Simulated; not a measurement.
Entries from a set of simulations; values are calculated unless marked as measured.

## Zr2CO2 MXene monolayer in a perpendicular field

The cell holds 5 atoms: 2 O, 2 Zr and 1 C. Cell: a = 3.291 Å, b = 3.291 Å, c = 22.638 Å, α = 90.0°, β = 90.0°, γ = 120.0°. Vacuum lies along c.

```xyz
5
Lattice="3.2912 0.0000 0.0000 -1.6456 2.8503 0.0000 0.0000 0.0000 22.6377" Properties=species:S:1:pos:R:3
O     0.0000    1.9002    9.0000
Zr    1.6456    0.9501    9.9242
C     0.0000    0.0000   11.3189
Zr    0.0000    1.9002   12.7135
O     1.6456    0.9501   13.6377
```

```
method                                     : plane-wave DFT, PBE-D3(BJ), built-in PAW (set soft_1); PAW set soft_1 (and 1 further level or step)
program                                    : unnamed code
settings of one run                        : cutoff 420 eV, 18×18×1 k-mesh, smearing width 0.02585 eV, 1 layers, stack Zr2CO2 MXene monolayer, PAW set soft 1
cost                                       : 4 runs, 1.8 min in all on 2 threads of Arm Neoverse V1, shared host (the runs of this entry)
notes                                      : The program’s warnings: xc potential rough in thin density. Semilocal functionals give gaps that are too small, and excitons are not included. Spin-orbit coupling is left out. The MXene’s terminations sit over the metal atoms of its far layer; the site over carbon or nitrogen, which some compounds prefer, was not run.
gap without field                          : 0.950 eV
ionisation energy, upper face              : 5.37 eV
electron affinity, upper face              : 4.42 eV
equivalent conductor thickness, atoms held : 5.58 Å
```

The induced dipole equals that of a perfect conductor 5.58 Å thick, while the outer atoms lie 4.64 Å apart; an out-of-plane ε follows only once a thickness t is chosen, by 1 − 1/ε = 5.58 Å / t. The gap stays within 0.01 eV of 0.95 eV over the fields run, up to 0.1 V/Å in size.

## 1T-HgF2 monolayer in a perpendicular field

The cell holds 3 atoms: 2 F and 1 Hg. Cell: a = 3.670 Å, b = 3.670 Å, c = 20.022 Å, α = 90.0°, β = 90.0°, γ = 120.0°. Vacuum lies along c.

```xyz
3
Lattice="3.6696 0.0000 0.0000 -1.8348 3.1780 0.0000 0.0000 0.0000 20.0218" Properties=species:S:1:pos:R:3
F     1.8348    1.0593    9.0000
Hg    0.0000    0.0000   10.0109
F     0.0000    2.1187   11.0218
```

```
method                                     : plane-wave DFT, PBE-D3(BJ), built-in PAW (set soft_1); PAW set soft_1 (and 1 further level or step)
program                                    : unnamed code
settings of one run                        : cutoff 420 eV, 18×18×1 k-mesh, smearing width 0.02585 eV, 1 layers, stack 1T-HgF2 monolayer, PAW set soft 1
cost                                       : 4 runs, 2.2 min in all on 2 threads of Arm Neoverse V1, shared host (the runs of this entry)
notes                                      : The program’s warnings: xc potential rough in thin density. Semilocal functionals give gaps that are too small, and excitons are not included. Spin-orbit coupling is left out, which matters for the bands of elements this heavy.
gap without field                          : 1.85 eV
ionisation energy, upper face              : 8.17 eV
electron affinity, upper face              : 6.32 eV
equivalent conductor thickness, atoms held : 2.51 Å
```

The induced dipole equals that of a perfect conductor 2.51 Å thick, while the outer atoms lie 2.02 Å apart; an out-of-plane ε follows only once a thickness t is chosen, by 1 − 1/ε = 2.51 Å / t. The gap stays within 0.01 eV of 1.85 eV over the fields run, up to 0.1 V/Å in size.

## 2H-VSSe monolayer in a perpendicular field

The cell holds 3 atoms: 1 Se, 1 V and 1 S. Its edges and angles: a = 3.219 Å, b = 3.219 Å, c = 21.086 Å, α = 90.0°, β = 90.0°, γ = 120.0°. Vacuum lies along c.

```
method                                     : plane-wave DFT, PBE-D3(BJ), built-in PAW (set soft_1); PAW set soft_1 (and 1 further level or step)
program                                    : unnamed code
settings of one run                        : cutoff 420 eV, 18×18×1 k-mesh, smearing width 0.02585 eV, collinear spin, 1 layers, stack 2H-VSSe monolayer, PAW set soft 1, starting moments -0.05 0.75 -0 μB
cost                                       : 4 runs, 3.4 min in all on 2 threads of Arm Neoverse V1, shared host (the runs of this entry)
notes                                      : The run is spin-polarised, with a total moment of 0.96 μB a cell (absolute 1.17). The program’s warnings: xc potential rough in thin density. There is no gap over 0.03 eV, with or without the field. For an open d or f shell that can be the fault of a semilocal functional without a Hubbard term. Spin-orbit coupling is left out.
gap without field                          : none
work function, upper face                  : 5.77 eV
step between the vacuum levels             : 0.433 eV
equivalent conductor thickness, atoms held : 5.30 Å
```

The induced dipole equals that of a perfect conductor 5.30 Å thick, while the outer atoms lie 3.09 Å apart. The two faces differ: the vacuum level above lies 0.43 eV higher than the one below.

[Logs are printed without paths, hosts, clocks, repeated set-up lines and the standing remarks that a program may print on its own settings, such as how far it seeks lower states.]

[Hosts, paths, dates, database ids (printed as entryN), source tags and the programs' standing remarks are cut or masked in the printed files.]

[Maps of the electrostatic potential energy from the program leave out the sawtooth potential of an applied field or a dipole correction, so their vacuum need not be flat; planar profiles and work functions include it.]
